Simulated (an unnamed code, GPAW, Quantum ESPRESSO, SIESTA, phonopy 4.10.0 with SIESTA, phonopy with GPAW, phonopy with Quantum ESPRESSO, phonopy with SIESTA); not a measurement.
# K3SBr (Pm-3m): frozen phonons in the unit cell, part 2 of 2

Aim: the zone-centre modes of K3SBr (Pm-3m) from the forces on displaced atoms, in more than one program.

Quantum ESPRESSO 7.5; DFT LDA, plane waves, GBRV ultrasoft pseudopotentials (first level; the others are named where they enter).

So far, highest optical zone-centre mode (no LO-TO term) (cm⁻¹): step 5 (force constants by phonopy, Quantum ESPRESSO LDA (own cell)) 266; step 8 (force constants by phonopy, GPAW LDA (own cell)) 266.

The structure was built from a prototype and need not be the compound's stable phase.

## (11) Forces on displaced atoms, SIESTA PBEsol DZP (own cell)

File forces.py:

```python
import os
import numpy as np
from ase.io import read, write
from ase.units import Rydberg
from ase.calculators.siesta import Siesta
from ase.calculators.siesta.parameters import Species
from glob import glob

def calculator(label):
    return Siesta(label='siesta', directory=label, command='mpirun -n 4 siesta < PREFIX.fdf > PREFIX.out', xc='PBEsol', basis_set='DZP',
                  energy_shift=0.005 * Rydberg, mesh_cutoff=800 * Rydberg, spin='non-polarized', pseudo_path=os.path.abspath('pseudo'), symlink_pseudos=True,
                  species=[Species(symbol=e, basis_set='DZP', pseudopotential=e + '.psml') for e in ['Br', 'S', 'K']],
                  fdf_arguments={'kgrid.MonkhorstPack': ['4 0 0 0.0', '0 4 0 0.0', '0 0 4 0.0'], 'SCF.DM.Tolerance': 1e-6, 'MaxSCFIterations': 200, 'SCF.MustConverge': True,
                                 'ElectronicTemperature': '0.01 eV', 'SCF.Mixer.Weight': 0.2, 'SCF.Mixer.History': 8, 'Diag.ParallelOverK': True,
                                 'Grid.CellSampling': ['0.5 0.5 0.0', '0.5 0.0 0.5', '0.0 0.5 0.5']})

forces = []
for name in sorted(glob('POSCAR-*')):
    atoms = read(name, format='vasp')
    atoms.calc = calculator(name.replace('POSCAR', 'disp'))
    forces.append(atoms.get_forces())
    print(name, 'energy', round(atoms.get_potential_energy(), 6), 'eV  largest force', round(float(abs(forces[-1]).max()), 5), 'eV/A', flush=True)
np.save('forces.npy', np.array(forces))
```

File POSCAR:

```
Br S  K 
 1.0000000000000000
     5.9733540999999981    0.0000000000000000    0.0000000000000000
     0.0000000000000000    5.9733540999999981    0.0000000000000000
     0.0000000000000000    0.0000000000000000    5.9733540999999981
 Br  S   K  
   1   1   3
Direct
  0.0000000000000000  0.0000000000000000  0.0000000000000000
  0.4999999999999999  0.4999999999999999  0.4999999999999999
  0.4999999999999999  0.4999999999999999  0.0000000000000000
  0.4999999999999999  0.0000000000000000  0.4999999999999999
  0.0000000000000000  0.4999999999999999  0.4999999999999999
```

File displace.py:

```python
import phonopy
from phonopy.interface.calculator import read_crystal_structure, write_supercells_with_displacements

cell, info = read_crystal_structure('POSCAR', interface_mode='vasp')
ph = phonopy.Phonopy(cell, supercell_matrix=[1, 1, 1], primitive_matrix='P')
ph.generate_displacements(distance=0.02)
write_supercells_with_displacements('vasp', ph.supercell, ph.supercells_with_displacements)
ph.save('phonopy_disp.yaml')
print(len(ph.supercells_with_displacements), 'displaced supercells of', len(ph.supercell), 'atoms')
```

Run with:

```
$ python displace.py
$ python forces.py
```

Worked out from the results:

```
net force left over, by displaced cell : 0, 2.30e-4, 0 eV/Å
```

The largest force components lie between 0.0087 and 0.10 eV/Å.

## (12) From forces to phonons, SIESTA PBEsol DZP (own cell)

File phonons.py:

```python
import numpy as np
import phonopy

ph = phonopy.load('phonopy_disp.yaml', produce_fc=False, is_nac=False)
f = np.load('forces.npy')
ph.forces = f - f.mean(axis=1, keepdims=True)
ph.produce_force_constants()
ph.symmetrize_force_constants()
ph.run_qpoints([[0, 0, 0]])
print('THz', np.round(ph.qpoints.frequencies[0], 3))
ph.set_irreps([0, 0, 0], degeneracy_tolerance=0.05)
ph.show_irreps()
```

Run with:

```
$ python phonons.py
```

Numbers from this step:

```yaml
highest_optical_zone_centre_mode_no_lo_to_term: 276.4 cm⁻¹
lowest_optical_zone_centre_mode: -102.3 cm⁻¹
```

No LO-TO term; unit eigenvectors of the mass-weighted matrix. Modes at Γ, with each element's share of the kinetic energy (negative means imaginary):

```
mode  frequency (cm⁻¹)  symmetry  Br %  S %  K %
   1            -102.3       T2u     0    0  100
   2            -102.3       T2u     0    0  100
   3            -102.3       T2u     0    0  100
   4             -44.6       T1u    55    0   44
   5             -44.6       T1u    55    0   44
   6             -44.6       T1u    55    0   44
   7               0.0       T1u    35   14   51
   8               0.0       T1u    35   14   51
   9               0.0       T1u    35   14   51
  10              99.9       T1u    10   33   57
  11              99.9       T1u    10   33   57
  12              99.9       T1u    10   33   57
  13             276.4       T1u     0   53   47
  14             276.4       T1u     0   53   47
  15             276.4       T1u     0   53   47
```

Displacements in mode 3 (-102.3 cm⁻¹), the largest set to 1:
```
Br1  0.00  0.00  0.00
S2   0.00  0.00  0.00
K3   0.01  0.27  0.00
K4  -0.01  0.00  1.00
K5   0.00 -0.27 -1.00
```

Displacements in mode 6 (-44.6 cm⁻¹), the largest set to 1:
```
Br1  0.07 -0.43  1.00
S2  -0.01  0.04 -0.10
K3  -0.06  0.38 -0.17
K4  -0.06  0.07 -0.90
K5  -0.01  0.38 -0.90
```

The highest optical mode goes from 266 cm⁻¹ in the first level to 276 cm⁻¹, in a cell 10.7 % larger.

## (13) The two compared: Quantum ESPRESSO LDA GBRV ultrasoft 40 (own cell) and SIESTA PBEsol DZP (own cell)

The SIESTA run has an energy shift of 0.005 Ry.

Worked out from the results:

- root-mean-square difference: 31.15 cm⁻¹
- largest difference: 57.83 cm⁻¹

Optical modes, paired by symmetry label. Frequencies side by side, by row:

```
q (reciprocal lattice)  mode  Quantum ESPRESSO LDA GBRV ultrasoft 40 (own cell) (cm⁻¹)  SIESTA PBEsol DZP (own cell) (cm⁻¹)
                 0 0 0     1                                                    -58.13                               -44.64
                 0 0 0     2                                                    -58.13                               -44.64
                 0 0 0     3                                                    -58.13                               -44.64
                 0 0 0     4                                                    -44.48                               -102.3
                 0 0 0     5                                                    -44.48                               -102.3
                 0 0 0     6                                                    -44.48                               -102.3
                 0 0 0    10                                                     83.95                                99.93
                 0 0 0    11                                                     83.95                                99.93
                 0 0 0    12                                                     83.95                                99.93
                 0 0 0    13                                                     266.4                                276.4
                 0 0 0    14                                                     266.4                                276.4
                 0 0 0    15                                                     266.4                                276.4
```

The largest difference on the solved modes is 57.8 cm⁻¹, 22 % of the first level's highest frequency, on a mode that goes from 44i to 102i cm⁻¹.

## (14) Displaced cells, SIESTA PBEsol TZP

Strictly confined atomic orbitals (TZP) keep the basis small; forces then carry an error of the basis and a ripple from the real-space grid.

This step: DFT PBEsol, numerical atomic orbitals (TZP), PseudoDojo norm-conserving pseudopotentials converted to PSML (SIESTA 5.4.2).

forces.py: that of step 11 with these lines changed.

```diff
@@ -9,5 +9,5 @@
 def calculator(label):
-    return Siesta(label='siesta', directory=label, command='mpirun -n 4 siesta < PREFIX.fdf > PREFIX.out', xc='PBEsol', basis_set='DZP',
-                  energy_shift=0.005 * Rydberg, mesh_cutoff=800 * Rydberg, spin='non-polarized', pseudo_path=os.path.abspath('pseudo'), symlink_pseudos=True,
-                  species=[Species(symbol=e, basis_set='DZP', pseudopotential=e + '.psml') for e in ['Br', 'S', 'K']],
+    return Siesta(label='siesta', directory=label, command='mpirun -n 4 siesta < PREFIX.fdf > PREFIX.out', xc='PBEsol', basis_set='TZP',
+                  energy_shift=0.02 * Rydberg, mesh_cutoff=800 * Rydberg, spin='non-polarized', pseudo_path=os.path.abspath('pseudo'), symlink_pseudos=True,
+                  species=[Species(symbol=e, basis_set='TZP', pseudopotential=e + '.psml') for e in ['Br', 'S', 'K']],
                   fdf_arguments={'kgrid.MonkhorstPack': ['4 0 0 0.0', '0 4 0 0.0', '0 0 4 0.0'], 'SCF.DM.Tolerance': 1e-6, 'MaxSCFIterations': 200, 'SCF.MustConverge': True,
```

File POSCAR:

```
Br S  K 
 1.0000000000000000
     5.7750851999999986    0.0000000000000000    0.0000000000000000
     0.0000000000000000    5.7750851999999986    0.0000000000000000
     0.0000000000000000    0.0000000000000000    5.7750851999999986
 Br  S   K  
   1   1   3
Direct
  0.0000000000000000  0.0000000000000000  0.0000000000000000
  0.5000000000000000  0.5000000000000000  0.5000000000000000
  0.5000000000000000  0.5000000000000000  0.0000000000000000
  0.5000000000000000  0.0000000000000000  0.5000000000000000
  0.0000000000000000  0.5000000000000000  0.5000000000000000
```

displace.py is that of step 11.

Run with:

```
$ python displace.py
$ python forces.py
```

Worked out from the results:

```yaml
net_force_left_over_by_displaced_cell: 5.00e-5, 4.90e-4, 2.00e-5 eV/Å
```

The largest force components lie between 0.0092 and 0.12 eV/Å.

## (15) From forces to phonons, SIESTA PBEsol TZP

phonons.py is that of step 12.

Run with:

```
$ python phonons.py
```

Numbers from this step:

| Item | Value |
| --- | --- |
| highest optical zone-centre mode (no LO-TO term) | 312.2 cm⁻¹ |
| lowest optical zone-centre mode | -141.9 cm⁻¹ |

No LO-TO term; unit eigenvectors of the mass-weighted matrix. The modes at Γ (shares of kinetic energy by element, %) (negative means imaginary):

```
mode  frequency (cm⁻¹)  symmetry  Br %  S %  K %
   1            -141.9       T2u     0    0  100
   2            -141.9       T2u     0    0  100
   3            -141.9       T2u     0    0  100
   4             -39.6       T1u    52    0   48
   5             -39.6       T1u    52    0   48
   6             -39.6       T1u    52    0   48
   7               0.0       T1u    35   14   51
   8               0.0       T1u    35   14   51
   9               0.0       T1u    35   14   51
  10              88.4       T1u    14   35   51
  11              88.4       T1u    14   35   51
  12              88.4       T1u    14   35   51
  13             312.2       T1u     0   51   49
  14             312.2       T1u     0   51   49
  15             312.2       T1u     0   51   49
```

Displacements in mode 3 (-141.9 cm⁻¹), the largest set to 1:
```
Br1  0.00  0.00  0.00
S2   0.00  0.00  0.00
K3  -0.03 -0.30  0.00
K4   0.03  0.00 -1.00
K5   0.00  0.30  1.00
```

Displacements in mode 15 (312.2 cm⁻¹), the largest set to 1:
```
Br1  0.00 -0.01  0.01
S2   0.00  1.00 -0.71
K3   0.00  0.05  0.63
K4   0.00 -0.89 -0.03
K5   0.00  0.05 -0.03
```

The highest optical mode goes from 266 cm⁻¹ in the first level to 312 cm⁻¹ in the same cell, which was relaxed with LDA and not with PBEsol.

## (16) The two compared: Quantum ESPRESSO LDA GBRV ultrasoft 40 (own cell) and SIESTA PBEsol TZP

The SIESTA run has an energy shift of 0.02 Ry.

Numbers from this step:

```yaml
root_mean_square_difference: 54.67 cm⁻¹
largest_difference: 97.43 cm⁻¹
```

Optical modes, paired by symmetry label. Frequencies side by side, by row:

```
q (reciprocal lattice)  mode  Quantum ESPRESSO LDA GBRV ultrasoft 40 (own cell) (cm⁻¹)  SIESTA PBEsol TZP (cm⁻¹)
                 0 0 0     1                                                    -58.13                    -39.64
                 0 0 0     2                                                    -58.13                    -39.64
                 0 0 0     3                                                    -58.13                    -39.64
                 0 0 0     4                                                    -44.48                    -141.9
                 0 0 0     5                                                    -44.48                    -141.9
                 0 0 0     6                                                    -44.48                    -141.9
                 0 0 0    10                                                     83.95                     88.43
                 0 0 0    11                                                     83.95                     88.43
                 0 0 0    12                                                     83.95                     88.43
                 0 0 0    13                                                     266.4                     312.2
                 0 0 0    14                                                     266.4                     312.2
                 0 0 0    15                                                     266.4                     312.2
```

The largest difference on the solved modes is 97.4 cm⁻¹, 37 % of the first level's highest frequency, on a mode that goes from 44i to 142i cm⁻¹.

## (17) All levels side by side

Results are set side by side.

Optical modes at the zone centre, no LO-TO term. Levels:

```
                                            level  volume (Å³/atom)  highest (cm⁻¹)  median (cm⁻¹)  lowest optical (cm⁻¹)  imaginary modes
Quantum ESPRESSO LDA GBRV ultrasoft 40 (own cell)             38.52           266.4           19.7                  -58.1                6
                          GPAW LDA 500 (own cell)             38.54           265.9           20.3                    -58                6
                     SIESTA PBEsol DZP (own cell)             42.63           276.4           27.6                 -102.3                6
                                SIESTA PBEsol TZP             38.52           312.2           24.4                 -141.9                6
```

The highest mode spans 265.9 to 312.2 cm⁻¹ over the rows.

## (18) What came out

| Property | Result |
| --- | --- |
| space group after relaxation | Pm-3m |
| highest and lowest optical mode, Quantum ESPRESSO LDA GBRV ultrasoft 40 (own cell) | 266 and -58 cm⁻¹ |
| highest and lowest optical mode, GPAW LDA 500 (own cell) | 266 and -58 cm⁻¹ |
| highest and lowest optical mode, SIESTA PBEsol DZP (own cell) | 276 and -102 cm⁻¹ |
| highest and lowest optical mode, SIESTA PBEsol TZP | 312 and -142 cm⁻¹ |
| highest optical zone-centre mode (no LO-TO term) (first level) | 266.4 cm⁻¹ |

What this shows: With Quantum ESPRESSO LDA the optical modes of K3SBr at the zone centre run from 58i to 266 cm⁻¹, so the structure is a saddle point at this level. Without the LO-TO term the highest polar mode is the transverse one. In the first level's cell, SIESTA PBEsol TZP misses Quantum ESPRESSO LDA GBRV ultrasoft 40 by 21 % of its highest frequency (root mean square). Each in its own relaxed cell, GPAW LDA 500 misses Quantum ESPRESSO LDA GBRV ultrasoft 40 by 0.17 %, and SIESTA PBEsol DZP, the farthest, misses it by 12 % of its highest frequency (root mean square). Of the further levels SIESTA PBEsol DZP (own cell) and SIESTA PBEsol TZP stand closest, 10 % apart by the same measure. Imaginary modes count as negative numbers here; near zero a small change of the force constants moves a frequency far, so these shares overstate differences in soft modes and another measure could rank the levels otherwise. Where modes are paired by rank, a crossing of modes can hide larger changes than these shares show. Every level has imaginary modes at the zone centre, so this structure is a saddle point. No LO-TO term was added to the displaced-cell results, so polar modes near Γ lack their splitting. These are harmonic frequencies at zero temperature: anharmonic shifts and linewidths and thermal expansion are left out. The unnamed code's run uses PAW files made for PBE under another functional. The structure is a hypothetical one, built on a prototype.

[Host names and launcher messages were left out of these logs when they were recorded.]

[Logs are printed without paths, hosts, clocks, repeated set-up lines and the standing remarks that a program may print on its own settings, such as how far it seeks lower states.]

[Hosts, paths, dates, database ids (printed as entryN), source tags and the programs' standing remarks are cut or masked in the printed files.]
